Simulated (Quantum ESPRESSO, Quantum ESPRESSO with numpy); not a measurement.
# Band extrema and thermoelectric coefficients of AlGaN2 ([0001] superlattice of 4 + 4 bilayers, cell built by hand), part 7 of 7

Aim: where do the bands of AlGaN2 ([0001] superlattice of 4 + 4 bilayers, cell built by hand) have their extrema, how heavy are electrons and holes, and what Seebeck coefficient follows?

Quantum ESPRESSO 7.5; DFT PBEsol, scalar-relativistic, plane waves, GBRV ultrasoft pseudopotentials.

So far. Step 6 (Bands along a path): The path shows a direct gap of 2.42 eV (valence top at Γ, conduction bottom at Γ). Step 7 (Curvature at the band edges): The refined gap is 2.419 eV, within a few meV of the value on the ground-state mesh.

The structure was built from a prototype and need not be the compound's stable phase.

## Step 8: Boltzmann transport at constant relaxation time

The bands are interpolated by star functions and summed on a fine mesh. With rigid bands and one relaxation time τ, the Seebeck coefficient is free of τ and the conductivities scale with it.

This step: DFT PBEsol, scalar-relativistic, plane waves, GBRV ultrasoft pseudopotentials (Quantum ESPRESSO with numpy post-processing).

This step gave:

| Item | Value |
| --- | --- |
| hole density-of-states mass at 300 K | 2.66 m_e, all valleys |
| electron density-of-states mass at 300 K | 0.277 m_e, all valleys; rough where light |
| gap used | 2.419 eV |

Rigid bands, constant relaxation time; rows that the mesh does not resolve are left out; y agrees with x. Transport, by row, the first 40 of 42 rows:

```csv
T (K),"doping (cm^-3, + holes)",mu - E_VBM (eV),S x (uV/K),S z (uV/K),sigma/tau x (1/(Ω m s)),sigma/tau z (1/(Ω m s)),kappa_e/tau x (W/(m K s)),kappa_e/tau z (W/(m K s)),S² sigma/tau x (W/(m K² s)),S² sigma/tau z (W/(m K² s)),"R_H, B along z (cm³/C)",Lorenz number (1e-8 V²/K²),conductivity mass (m_e),minority/majority carriers,mean S with tau ~ 1/DOS (uV/K)
300,-1.00e21,3.529,-7.2,-15,4.85e19,1.06e19,3.48e14,6.77e13,2.50e9,2.39e9,-0.0063,2.37,0.786,5.70e-61,4.3
300,-3.00e20,2.934,-14.2,15.8,2.16e19,7.09e17,1.57e14,5.21e12,4.34e9,1.78e8,-0.0209,2.43,0.577,1.90e-50,-8.5
300,-1.00e20,2.653,-39.7,9.9,9.10e18,1.18e18,6.18e13,8.28e12,1.43e10,1.16e8,-0.0624,2.27,0.436,3.00e-45,-27.5
300,-3.00e18,2.421,-246.8,-211.3,3.25e17,1.93e17,1.96e12,7.74e11,1.98e10,8.60e9,-2.08,1.86,0.301,7.90e-40,-178
300,1.00e17,0.1807,773.2,805.5,2.70e15,2.29e13,1.15e10,1.02e8,1.61e9,14900000,127,1.42,1.56,9.20e-37,770.7
300,1.00e18,0.1211,574.7,607,2.70e16,2.29e14,1.15e11,1.02e9,8.91e9,84400000,12.7,1.42,1.56,9.20e-39,572.2
300,3.00e18,0.0924,480,512.2,8.10e16,6.89e14,3.46e11,3.06e9,1.87e10,1.81e8,4.24,1.42,1.56,1.00e-39,477.5
300,1.00e19,0.0604,376.1,407.9,2.70e17,2.32e15,1.16e12,1.03e10,3.82e10,3.86e8,1.27,1.44,1.56,8.80e-41,373.5
300,3.00e19,0.0295,281,311.8,8.12e17,7.14e15,3.58e12,3.18e10,6.41e10,6.94e8,0.419,1.47,1.55,8.90e-42,278.1
300,1.00e20,-0.0111,176.6,202.6,2.72e18,2.60e16,1.30e13,1.17e11,8.49e10,1.06e9,0.122,1.59,1.55,5.50e-43,172.4
300,3.00e20,-0.0715,86.9,93.7,8.08e18,9.12e16,4.63e13,4.52e11,6.10e10,8.01e8,0.0375,1.91,1.56,1.80e-44,80.1
300,1.00e21,-0.2308,31.7,193.3,2.32e19,2.43e17,1.74e14,4.55e12,2.34e10,9.08e9,0.00762,2.51,1.81,1.10e-47,-3
600,-3.00e20,2.931,-27.5,26.5,2.15e19,7.22e17,3.00e14,1.14e13,1.63e10,5.09e8,-0.0209,2.33,0.581,1.70e-25,-17.5
600,-1.00e20,2.648,-75.7,2,8.86e18,1.12e18,1.07e14,1.21e13,5.08e10,4410000,-0.0628,2,0.448,1.20e-22,-57.3
600,-3.00e19,2.505,-156.4,-80.5,2.90e18,8.16e17,3.18e13,5.48e12,7.10e10,5.29e9,-0.209,1.74,0.383,6.50e-21,-111.8
600,-1.00e19,2.424,-240,-170.9,1.00e18,3.67e17,1.07e13,2.07e12,5.76e10,1.07e10,-0.628,1.65,0.357,9.40e-20,-178.2
600,-3.00e18,2.353,-338.8,-273,3.04e17,1.23e17,3.22e12,6.53e11,3.49e10,9.16e9,-2.09,1.62,0.347,1.30e-18,-271.7
600,-1.00e18,2.293,-431.9,-367.2,1.02e17,4.23e16,1.07e12,2.21e11,1.90e10,5.70e9,-6.28,1.61,0.344,1.20e-17,-363.6
600,-1.00e17,2.173,-629.6,-565.3,1.02e16,4.29e15,1.07e11,2.22e10,4.04e9,1.37e9,-62.8,1.6,0.343,1.20e-15,-560.8
600,1.00e17,0.397,830.3,901.5,2.64e15,3.00e13,2.35e10,7.40e8,1.82e9,24400000,114,1.5,1.59,1.20e-15,816.6
600,1.00e18,0.2779,631.8,703.2,2.64e16,3.00e14,2.35e11,7.41e9,1.05e10,1.48e8,11.4,1.5,1.59,1.20e-17,618.2
600,3.00e18,0.2208,537.2,608.6,7.92e16,9.01e14,7.06e11,2.23e10,2.29e10,3.34e8,3.79,1.5,1.59,1.30e-18,523.5
600,1.00e19,0.1577,433.4,505.2,2.64e17,3.01e15,2.37e12,7.50e10,4.96e10,7.69e8,1.13,1.51,1.59,1.20e-19,419.6
600,3.00e19,0.0985,338.7,411.5,7.91e17,9.14e15,7.19e12,2.31e11,9.07e10,1.55e9,0.376,1.53,1.59,1.30e-20,324.4
600,1.00e20,0.0275,235.2,312.4,2.62e18,3.16e16,2.50e13,8.45e11,1.45e11,3.08e9,0.11,1.61,1.6,9.60e-22,219.4
600,3.00e20,-0.0563,143.6,242.4,7.70e18,1.04e17,8.36e13,3.24e12,1.59e11,6.13e9,0.0343,1.83,1.64,6.30e-23,122.6
600,1.00e21,-0.2144,73.5,251.8,2.27e19,7.03e17,3.28e14,1.21e13,1.22e11,4.46e10,0.0077,2.42,1.84,8.90e-25,21.9
900,-3.00e20,2.926,-42.4,13,2.12e19,7.64e17,4.22e14,2.51e13,3.80e10,1.29e8,-0.0211,2.24,0.589,4.70e-17,-25.7
900,-1.00e20,2.636,-104.3,-15.6,8.58e18,1.01e18,1.42e14,1.28e13,9.33e10,2.45e8,-0.0631,1.81,0.465,5.90e-15,-81.6
900,-3.00e19,2.471,-195,-110.9,2.77e18,6.13e17,4.14e13,4.90e12,1.05e11,7.55e9,-0.21,1.58,0.412,1.60e-13,-154.2
900,-1.00e19,2.366,-284.6,-204.5,9.47e17,2.57e17,1.38e13,1.75e12,7.67e10,1.07e10,-0.631,1.51,0.393,1.90e-12,-233.8
900,-3.00e18,2.265,-386.3,-308,2.87e17,8.37e16,4.13e12,5.41e11,4.28e10,7.94e9,-2.1,1.49,0.386,2.30e-11,-331.7
900,-1.00e18,2.178,-480.4,-402.6,9.58e16,2.86e16,1.38e12,1.82e11,2.21e10,4.63e9,-6.31,1.48,0.384,2.20e-10,-424.6
900,-1.00e17,1.998,-678.5,-600.9,9.60e15,2.89e15,1.38e11,1.82e10,4.42e9,1.04e9,-63.1,1.48,0.383,2.20e-8,-622.2
900,1.00e17,0.6304,874.3,1038,2.50e15,5.04e13,3.84e10,1.87e9,1.91e9,54300000,103,1.73,1.67,2.20e-8,843.4
900,1.00e18,0.4517,675.9,839.4,2.50e16,5.05e14,3.84e11,1.87e10,1.14e10,3.56e8,10.3,1.73,1.67,2.20e-10,644.9
900,3.00e18,0.3663,581.2,744.9,7.51e16,1.52e15,1.15e12,5.61e10,2.54e10,8.41e8,3.44,1.73,1.67,2.40e-11,550.2
900,1.00e19,0.2722,477.6,641.5,2.50e17,5.08e15,3.86e12,1.87e11,5.71e10,2.09e9,1.03,1.74,1.67,2.20e-12,446.4
900,3.00e19,0.1848,383.2,547.8,7.49e17,1.54e16,1.17e13,5.66e11,1.10e11,4.64e9,0.342,1.75,1.68,2.30e-13,351.4
900,1.00e20,0.0837,280.6,447.8,2.48e18,5.41e16,3.99e13,1.92e12,1.95e11,1.08e10,0.101,1.81,1.69,1.90e-14,246.8
```

Mean of the diagonal. The Seebeck coefficient by p-type doping:

```csv
p-type doping (cm^-3),300 K (μV/K),600 K (μV/K),900 K (μV/K)
1.0e17,784,854,929
1.0e18,586,656,730
3.0e18,491,561,636
1.0e19,387,457,532
3.0e19,291,363,438
1.0e20,185,261,336
3.0e20,89.1,176,248
1.0e21,85.6,133,164
```

The density of states by energy, zero at the valence-band maximum; read off at these points:

energy (eV), density of states (states/eV/cell) and a bar:
```
    -1.40       16.1 ##############################
    -1.20        9.1 #################
    -1.06        8.9 #################
    -1.00        7.1 #############
    -0.80        4.6 #########
    -0.60        3.0 ######
    -0.40        2.5 #####
    -0.20        0.9 ##
     0.00        0.4 #
     0.20        0.0 
     0.40        0.0 
     0.60        0.0 
     0.80        0.0 
     1.00        0.0 
     1.20        0.0 
     1.40        0.0 
     1.60        0.0 
     1.80        0.0 
     2.00        0.0 
     2.20        0.0 
     2.40        0.0 
     2.60        0.1 
     2.80        0.2 
     3.00        0.2 
     3.20        0.1 
     3.40        0.3 
     3.60        0.6 #
     3.80        0.5 #
```

Settings: bands on 18×18×2 points, 420 star functions (5 a point), sums on 96×96×11; no shift of the gap.

The thermal density-of-states mass of electrons, 0.28 mₑ, agrees with 0.27 mₑ from the curvature and the valley count.

## Step 9: Summary of results

| Quantity | Value |
| --- | --- |
| gap | 2.419 eV, direct |
| valence-band maximum | Γ |
| conduction-band minimum | Γ |
| electron masses (mₑ) | 0.242, 0.242, 0.346 |
| hole masses along [100], from the top branch down (mₑ) | 1.81, 0.262 |
| hole masses along [001], from the top branch down (mₑ) |  |
| Seebeck coefficient at 300 K, p-type 1e19 cm⁻³ (x, y, z) | 376, 376, 408 µV/K |

What this shows: AlGaN2 ([0001] superlattice of 4 + 4 bilayers, cell built by hand) has a direct gap of 2.42 eV at this level, from Γ to Γ, with conductivity masses of 0.27 mₑ (from the curvature) for electrons and 1.6 mₑ (thermal average) for holes. The valence top is 2-fold degenerate, so holes have several branches whose masses depend on direction. At 1e20 cm⁻³ and 300 K the power factor over τ is larger for holes, by a factor of 5.9; equal relaxation times are assumed, which favours heavy bands. Between 1e17 and 1e18 cm⁻³ the Seebeck coefficient of holes falls by 198 µV/K, the (k/e) ln 10 = 198 µV/K a decade of a non-degenerate gas. At 300 K and 1e18 cm⁻³ the holes give a Lorenz number of 1.42e-8 V²/K², against 1.86e-8 for one parabolic band: bands that are flat along one direction or narrow against kT pull it down (1.49e-8 in two dimensions). Semilocal functionals usually give gaps that are too small, and light masses that are too light along with them. Spin–orbit coupling is left out, which can shift and split bands of the heavier elements. The cell was built by hand with ideal stacking and relaxed free-standing, without a substrate.

Measured cost of this study's runs, whether or not they are used above (Quantum ESPRESSO's pw.x, PBEsol, AlGaN2, 16 atoms, cutoff 45 Ry), all on 4 MPI ranks of Arm Neoverse V1, shared host:

| run | k-mesh | dense mesh | runs | wall time |
| --- | --- | --- | --- | --- |
| SCF | 6×6×1 | – | 1 | 2.4 min |
| cell relaxation | 9×9×1 | – | 1 | 16 min |
| SCF | 9×9×1 | – | 1 | 3.6 min |
| states at fixed density | 18×18×2 | 18×18×2 | 1 | 4 min |
| bands at fixed density | – | – | 2 | 3.9 to 6.1 min each |

Each time is that of one step. Some steps read the files of earlier runs, which need not all be listed here.

[Launcher and loader lines and one remark on files are left out of these logs.]

[Logs are printed without paths, hosts, clocks, repeated set-up lines and the standing remarks that a program may print on its own settings, such as how far it seeks lower states.]

[Hosts, paths, dates, database ids (printed as entryN), source tags and the programs' standing remarks are cut or masked in the printed files.]
